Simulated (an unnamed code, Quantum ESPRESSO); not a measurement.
# honeycomb AlAs, 1 layer in an electric field, part 4 of 6

Wanted: polarisability and gap of honeycomb AlAs, 1 layer against a perpendicular field.

Quantum ESPRESSO 7.5; plane-wave DFT, LDA, GBRV ultrasoft pseudopotentials; geometry and cross-check by the unnamed code with PAW datasets.

So far. Step 5 (Band structure: no field): Along this path the valence top lies at K and the conduction bottom at Γ. Step 6 (Ground state: field 0.1 V/Å): The dipole goes from 0.0630 to 0.0887 e Å, 0.2573 e Å per V/Å.

### 7. Electrostatic potential

f1.pot.in reads:

```
&inputpp
  prefix = 'f1'
  outdir = './out'
  filplot = 'f1.pot.dat'
  plot_num = 11
/
```

On the command line:

```sh
> OMP_NUM_THREADS=1 mpirun -n 4 pp.x -in f1.pot.in > f1.pot.out
```

This step gave:

| Item | Value |
| --- | --- |
| slope of the potential above | 0.1000 eV/Å |
| upper vacuum line continued to the top atoms, over the valence top | 4.857 eV |
| slope of the potential below | 0.09994 eV/Å |
| lower vacuum line continued to the bottom atoms, over the valence top | 5.939 eV |

The slope in the vacuum is 0.100 eV/Å for an applied 0.10 V/Å, as it should be.

### 8. Ground state: field 0.2 V/Å

f2.in reads:

```
&control
  prefix = 'f2'
  outdir = './out'
  pseudo_dir = './pseudo'
  calculation = 'scf'
  tprnfor = .true.
  tefield = .true.
  dipfield = .true.
/
&system
  ibrav = 0
  nat = 2
  ntyp = 2
  ecutwfc = 40
  ecutrho = 200
  occupations = 'smearing'
  smearing = 'fd'
  degauss = 0.004
  edir = 3
  emaxpos = 0.97
  eopreg = 0.04
  eamp = 0.00388938
/
&electrons
  conv_thr = 1e-09
  mixing_beta = 0.4
  electron_maxstep = 120
  mixing_mode = 'plain'
  startingpot = 'file'
/
ATOMIC_SPECIES
  As  74.9216  as_lda_v1.uspp.F.UPF
  Al  26.9815  al_lda_v1.uspp.F.UPF
CELL_PARAMETERS angstrom
  4.05696302590890 0.00000000000000 0.00000000000000
  -2.02848151295445 3.51343304265129 -0.00000000000000
  0.00000000000000 -0.00000000000000 17.50000000000000
ATOMIC_POSITIONS crystal
  As  0.666666666667 0.333333333333 0.487271288461
  Al  0.333333333333 0.666666666667 0.512728711539
K_POINTS automatic
  12 12 1 0 0 0
```

On the command line:

```sh
> cp -r out/f0.save out/f2.save
> OMP_NUM_THREADS=1 mpirun -n 4 pw.x -nk 4 -in f2.in > f2.out
```

The log of the run:

```text
[banner, memory and clock lines left out]
Program PWSCF v.7.5 starts
[...]
number of electrons       =         8.00
     number of Kohn-Sham states=            8
     kinetic-energy cutoff     =      40.0000  Ry
     charge density cutoff     =     200.0000  Ry
[...]
number of k points=    74  Fermi-Dirac smearing, width (Ry)=  0.0040
[...]
Dense  grid:    80393 G-vectors     FFT dimensions: (  36,  36, 150)
[...]
The initial density is read from file :
[...]
negative rho (up, down):  2.867E-04 0.000E+00
[...]
Starting wfcs are    8 randomized atomic wfcs
[...]
negative rho (up, down):  2.852E-04 0.000E+00
[...]
estimated scf accuracy    <       0.00591986 Ry
[...]
negative rho (up, down):  2.858E-04 0.000E+00
[...]
estimated scf accuracy    <       0.00433344 Ry
[...]
negative rho (up, down):  2.865E-04 0.000E+00
[...]
estimated scf accuracy    <       0.00001274 Ry
[...]
negative rho (up, down):  2.866E-04 0.000E+00
[...]
estimated scf accuracy    <       0.00000837 Ry
[...]
negative rho (up, down):  2.868E-04 0.000E+00
[...]
estimated scf accuracy    <       0.00000013 Ry
[...]
negative rho (up, down):  2.867E-04 0.000E+00
[...]
estimated scf accuracy    <       0.00000002 Ry
[...]
negative rho (up, down):  2.867E-04 0.000E+00
[...]
estimated scf accuracy    <          3.7E-09 Ry
[...]
negative rho (up, down):  2.866E-04 0.000E+00
[...]
Computed dipole along edir(3) :
        Dipole                0.2162 Ry au,          0.5495 Debye
        Dipole field          0.0016 Ry au,
        E field amplitude [Ha a.u.]:  3.8894E-03
        Potential amp.        0.1445 Ry
        Total length         31.7474 bohr
[...]
the Fermi energy is    -2.7614 ev
!    total energy              =     -46.42745806 Ry
     estimated scf accuracy    <          9.9E-10 Ry
     smearing contrib. (-TS)   =      -0.00000000 Ry
     internal energy E=F+TS    =     -46.42745806 Ry
[...]
one-electron contribution =     -61.72462085 Ry
     hartree contribution      =      32.14827297 Ry
     xc contribution           =     -35.21507196 Ry
     ewald contribution        =      18.36529461 Ry
     electric field correction =      -0.00133282 Ry
     convergence has been achieved in   8 iterations
     negative rho (up, down):  2.866E-04 0.000E+00
[...]
Total force =     0.004793     Total SCF correction =     0.000069
[...]
```

This step gave:

```
free energy                          : -631.6777 eV
Fermi energy                         : -2.761 eV
dipole along the normal              : 0.1144 e·Å
valence top, on the run's zero       : -3.560 eV
conduction bottom, on the run's zero : -2.033 eV
gap by band count                    : 1.527 eV
```

The dipole goes from 0.0630 to 0.1144 e Å, 0.2572 e Å per V/Å.

### 9. Electrostatic potential

f2.pot.in reads:

```
&inputpp
  prefix = 'f2'
  outdir = './out'
  filplot = 'f2.pot.dat'
  plot_num = 11
/
```

On the command line:

```sh
> OMP_NUM_THREADS=1 mpirun -n 4 pp.x -in f2.pot.in > f2.pot.out
```

This step gave:

| Item | Value |
| --- | --- |
| slope of the potential above | 0.2000 eV/Å |
| upper vacuum line continued to the top atoms, over the valence top | 4.715 eV |
| slope of the potential below | 0.1999 eV/Å |
| lower vacuum line continued to the bottom atoms, over the valence top | 6.079 eV |

The slope in the vacuum is 0.200 eV/Å for an applied 0.20 V/Å, as it should be.

### 10. Bands along a path: field 0.2 V/Å

f2.bands.in reads:

```
&control
  prefix = 'f2.bands'
  outdir = './out'
  pseudo_dir = './pseudo'
  calculation = 'bands'
  tefield = .true.
  dipfield = .true.
/
&system
  ibrav = 0
  nat = 2
  ntyp = 2
  ecutwfc = 40
  ecutrho = 200
  occupations = 'smearing'
  smearing = 'fd'
  degauss = 0.004
  edir = 3
  emaxpos = 0.97
  eopreg = 0.04
  eamp = 0.00388938
  nbnd = 10
/
&electrons
  conv_thr = 1e-07
  mixing_beta = 0.4
  electron_maxstep = 120
  mixing_mode = 'local-TF'
/
ATOMIC_SPECIES
  As  74.9216  as_lda_v1.uspp.F.UPF
  Al  26.9815  al_lda_v1.uspp.F.UPF
CELL_PARAMETERS angstrom
  4.05696302590890 0.00000000000000 0.00000000000000
  -2.02848151295445 3.51343304265129 -0.00000000000000
  0.00000000000000 -0.00000000000000 17.50000000000000
ATOMIC_POSITIONS crystal
  As  0.666666666667 0.333333333333 0.487271288461
  Al  0.333333333333 0.666666666667 0.512728711539
K_POINTS crystal_b
4
  0.0000000000 0.0000000000 0.0000000000 14
  0.5000000000 0.0000000000 0.0000000000 14
  0.3333333333 0.3333333333 0.0000000000 14
  0.0000000000 0.0000000000 0.0000000000 1
```

On the command line:

```sh
> cp -r out/f2.save out/f2.bands.save
> cp out/f2.xml out/f2.bands.xml
> OMP_NUM_THREADS=1 mpirun -n 4 pw.x -nk 4 -in f2.bands.in > f2.bands.out
```

The log of the run:

```text
[banner, memory and clock lines left out]
Program PWSCF v.7.5 starts
[citation notice left out]

[...]
bravais-lattice index     =            0
     lattice parameter (alat)  =       7.6665  a.u.
     unit-cell volume          =    1683.3227 (a.u.)^3
     number of atoms/cell      =            2
     number of atomic types    =            2
     number of electrons       =         8.00
     number of Kohn-Sham states=           10
     kinetic-energy cutoff     =      40.0000  Ry
     charge density cutoff     =     200.0000  Ry
     Exchange-correlation= SLA  PZ   NOGX NOGC
                           (   1   1   0   0   0   0   0)

[...]
PseudoPot. # 1 for As read from file:
     ./pseudo/as_lda_v1.uspp.F.UPF
     Pseudo is Ultrasoft + core correction, Zval =  5.0
     Generated by new atomic code, or converted to UPF format
     Using radial grid of  875 points,  6 beta functions with:
                l(1) =   0
                l(2) =   0
                l(3) =   1
                l(4) =   1
                l(5) =   2
                l(6) =   2
     Q(r) pseudized with  8 coefficients,  rinner =    1.300   1.300   1.300
                                                       1.300   1.300

     PseudoPot. # 2 for Al read from file:
     ./pseudo/al_lda_v1.uspp.F.UPF
     Pseudo is Ultrasoft + core correction, Zval =  3.0
     Generated by new atomic code, or converted to UPF format
     Using radial grid of  893 points,  3 beta functions with:
                l(1) =   0
                l(2) =   1
                l(3) =   2
     Q(r) pseudized with  8 coefficients,  rinner =    0.900   0.900   0.900
                                                       0.900   0.900

     atomic species   valence    mass     pseudopotential
     As                5.00    74.92160     As( 1.00)
     Al                3.00    26.98150     Al( 1.00)

     No symmetry found

[...]
number of k points=    43  Fermi-Dirac smearing, width (Ry)=  0.0040
[...]
Dense  grid:    80393 G-vectors     FFT dimensions: (  36,  36, 150)

     Smooth grid:    57649 G-vectors     FFT dimensions: (  32,  32, 135)

     The potential is recalculated from file :
     ./out/f2.bands.save/charge-density

     negative rho (up, down):  2.866E-04 0.000E+00

     Adding external electric field

     Computed dipole along edir(3) :
        Dipole                0.2162 Ry au,          0.5495 Debye
        Dipole field          0.0016 Ry au,

        E field amplitude [Ha a.u.]:  3.8894E-03
        Potential amp.        0.1445 Ry
        Total length         31.7474 bohr

     Starting wfcs are    8 randomized atomic wfcs +    2 random wfcs

     Band Structure Calculation
     Davidson diagonalization with overlap

     ethr =  1.25E-09,  avg # of iterations = 55.9

     End of band structure calculation

          k = 0.0000 0.0000 0.0000 (  7237 PWs)   bands (ev):

   -14.4935  -5.6185  -4.1397  -4.1397  -2.0326   0.2682   1.1115   1.1115
     1.3440   1.9416

          k = 0.0357 0.0206 0.0000 (  7237 PWs)   bands (ev):

   -14.4833  -5.6124  -4.2678  -4.1591  -1.9154   0.2885   1.0836   1.1575
     1.3580   1.9572

[...]
```

Band numbers count within the set of bands kept for display. Electronic bands along the path, in eV, zero at the highest filled level of the SCF mesh; v1 is the highest filled band, c1 the lowest empty one:

| point | v3 | v2 | v1 | c1 | c2 | c3 | c4 |
| --- | --- | --- | --- | --- | --- | --- | --- |
| Γ | -2.06 | -0.58 | -0.58 | 1.53 | 3.83 | 4.67 | 4.67 |
| halfway | -3.43 | -1.35 | -1.21 | 2.60 | 3.67 | 5.12 | 5.84 |
| M | -5.16 | -1.67 | -0.37 | 1.95 | 2.42 | 6.37 | 6.90 |
| halfway | -5.06 | -2.58 | -0.20 | 2.15 | 3.77 | 5.79 | 6.83 |
| K | -4.97 | -3.25 | 0.00 | 2.12 | 4.98 | 6.16 | 6.82 |
| halfway | -3.73 | -1.76 | -1.16 | 3.17 | 4.29 | 4.46 | 5.47 |
| Γ | -2.06 | -0.58 | -0.58 | 1.53 | 3.83 | 4.67 | 4.67 |

The electronic bands as a text plot (rows in eV, shown from -5.2 to 5.5 only):

```
    5.3 |+   +++++++++++             +      +++++   +++++++++   +
    4.8 |++++++++                     ++++++   +++++       ++++++
    4.4 |  +++                       +             +++++++++++
    3.9 |++++++++++                ++                    ++++++++
    3.5 |          ++             +
    3.1 |            +++        ++               ++++++++
    2.6 |     +++++++   ++++++++              +++        ++
    2.2 |    +       ++++++++ ++++++++++++++++             +++
    1.7 |++++                +                                +++
    1.3 |
    0.8 |
    0.4 |
    0.0 |                         ************
   -0.5 |****           **********            ***            ****
   -0.9 |  ********  ***                         ***     *******
   -1.4 |    *************                          *********
   -1.8 |  **             ******                   ***       *
   -2.3 |**  ***                ***              **      **** ***
   -2.7 |       *                  ***        ***       *
   -3.2 |        **                   ********        **
   -3.6 |          *                                **
   -4.0 |           ***                            *
   -4.5 |              *                       ****
   -4.9 |               ***********************
         Γ                   M           K                      Γ
```

Upper empty bands that drop with the field can be states of the vacuum, held by the sawtooth; they depend on the cell's width.

Along this path the valence top lies at K and the conduction bottom at Γ.

### 11. Ground state: field 0.3 V/Å

f3.in, as its differences from the input of step 8:

```diff
@@ -1,3 +1,3 @@
 &control
-  prefix = 'f2'
+  prefix = 'f3'
   outdir = './out'
@@ -21,3 +21,3 @@
   eopreg = 0.04
-  eamp = 0.00388938
+  eamp = 0.00583407
 /
```

On the command line:

```sh
> cp -r out/f0.save out/f3.save
> OMP_NUM_THREADS=1 mpirun -n 4 pw.x -nk 4 -in f3.in > f3.out
```

The log of the run:

```text
[banner, memory and clock lines left out]
Program PWSCF v.7.5 starts
[...]
number of electrons       =         8.00
     number of Kohn-Sham states=            8
     kinetic-energy cutoff     =      40.0000  Ry
     charge density cutoff     =     200.0000  Ry
[...]
number of k points=    74  Fermi-Dirac smearing, width (Ry)=  0.0040
[...]
Dense  grid:    80393 G-vectors     FFT dimensions: (  36,  36, 150)
[...]
The initial density is read from file :
[...]
negative rho (up, down):  2.867E-04 0.000E+00
[...]
Starting wfcs are    8 randomized atomic wfcs
[...]
negative rho (up, down):  2.832E-04 0.000E+00
[...]
estimated scf accuracy    <       0.01308067 Ry
[...]
negative rho (up, down):  2.845E-04 0.000E+00
[...]
estimated scf accuracy    <       0.00933373 Ry
[...]
negative rho (up, down):  2.848E-04 0.000E+00
[...]
estimated scf accuracy    <       0.00002512 Ry
[...]
negative rho (up, down):  2.854E-04 0.000E+00
[...]
estimated scf accuracy    <       0.00001525 Ry
[...]
negative rho (up, down):  2.861E-04 0.000E+00
[...]
estimated scf accuracy    <       0.00000044 Ry
[...]
negative rho (up, down):  2.861E-04 0.000E+00
[...]
estimated scf accuracy    <       0.00000007 Ry
[...]
negative rho (up, down):  2.861E-04 0.000E+00
[...]
estimated scf accuracy    <       0.00000001 Ry
[...]
negative rho (up, down):  2.861E-04 0.000E+00
[...]
estimated scf accuracy    <          1.8E-09 Ry
[...]
negative rho (up, down):  2.860E-04 0.000E+00
[...]
Computed dipole along edir(3) :
        Dipole                0.2649 Ry au,          0.6734 Debye
        Dipole field          0.0020 Ry au,
        E field amplitude [Ha a.u.]:  5.8341E-03
        Potential amp.        0.2449 Ry
        Total length         31.7474 bohr
[...]
the Fermi energy is    -2.7492 ev
!    total energy              =     -46.42839396 Ry
     estimated scf accuracy    <          5.6E-11 Ry
     smearing contrib. (-TS)   =      -0.00000000 Ry
     internal energy E=F+TS    =     -46.42839396 Ry
[...]
one-electron contribution =     -61.72796013 Ry
     hartree contribution      =      32.15230168 Ry
     xc contribution           =     -35.21546289 Ry
     ewald contribution        =      18.36529461 Ry
     electric field correction =      -0.00256723 Ry
     convergence has been achieved in   9 iterations
     negative rho (up, down):  2.860E-04 0.000E+00
[...]
Total force =     0.004022     Total SCF correction =     0.000015
[...]
```

This step gave:

- free energy: -631.6905 eV
- Fermi energy: -2.749 eV
- dipole along the normal: 0.1402 e·Å
- valence top, on the run's zero: -3.546 eV
- conduction bottom, on the run's zero: -2.022 eV
- gap by band count: 1.525 eV

The dipole goes from 0.0630 to 0.1402 e Å, 0.2575 e Å per V/Å.

### 12. Potential by pp.x

f3.pot.in reads:

```
&inputpp
  prefix = 'f3'
  outdir = './out'
  filplot = 'f3.pot.dat'
  plot_num = 11
/
```

On the command line:

```sh
> OMP_NUM_THREADS=1 mpirun -n 4 pp.x -in f3.pot.in > f3.pot.out
```

This step gave:

```
slope of the potential above                                          : 0.3000 eV/Å
upper vacuum line continued to the top atoms, over the valence top    : 4.575 eV
slope of the potential below                                          : 0.2999 eV/Å
lower vacuum line continued to the bottom atoms, over the valence top : 6.221 eV
```

The slope in the vacuum is 0.300 eV/Å for an applied 0.30 V/Å, as it should be.

Each curve counts from the valence top of its own run.

The runs together. The potential energy by z:

| z (Å) | potential at 0 V/Å (eV) | potential at 0.1 V/Å (eV) | potential at 0.2 V/Å (eV) | potential at 0.3 V/Å (eV) |
| --- | --- | --- | --- | --- |
| 0 | 5.60 | 5.24 | 4.89 | 4.53 |
| 1 | 5.80 | 5.19 | 4.57 | 3.96 |
| 2 | 5.80 | 5.29 | 4.77 | 4.26 |
| 3 | 5.80 | 5.39 | 4.97 | 4.56 |
| 4 | 5.80 | 5.49 | 5.17 | 4.86 |
| 5 | 5.80 | 5.58 | 5.37 | 5.16 |
| 6 | 5.76 | 5.64 | 5.53 | 5.41 |
| 7 | 5.15 | 5.12 | 5.08 | 5.05 |
| 8 | 2.34 | 2.33 | 2.33 | 2.33 |
| 9 | -2.90 | -2.90 | -2.89 | -2.89 |
| 10 | 2.64 | 2.65 | 2.66 | 2.67 |
| 11 | 4.81 | 4.88 | 4.95 | 5.02 |
| 12 | 4.99 | 5.15 | 5.31 | 5.47 |
| 13 | 5.00 | 5.26 | 5.52 | 5.78 |
| 14 | 5.00 | 5.36 | 5.72 | 6.08 |
| 15 | 5.00 | 5.46 | 5.92 | 6.38 |
| 16 | 5.00 | 5.56 | 6.12 | 6.68 |
| 17 | 5.05 | 5.62 | 6.20 | 6.78 |

(Continued in part 5 of 6.)

[Logs are printed without paths, hosts, clocks, repeated set-up lines and the standing remarks that a program may print on its own settings, such as how far it seeks lower states.]

[Hosts, paths, dates, database ids (printed as entryN), source tags and the programs' standing remarks are cut or masked in the printed files.]

[Maps of the electrostatic potential energy from the unnamed code leave out the sawtooth potential of an applied field or a dipole correction, so their vacuum need not be flat; planar profiles and work functions include it.]
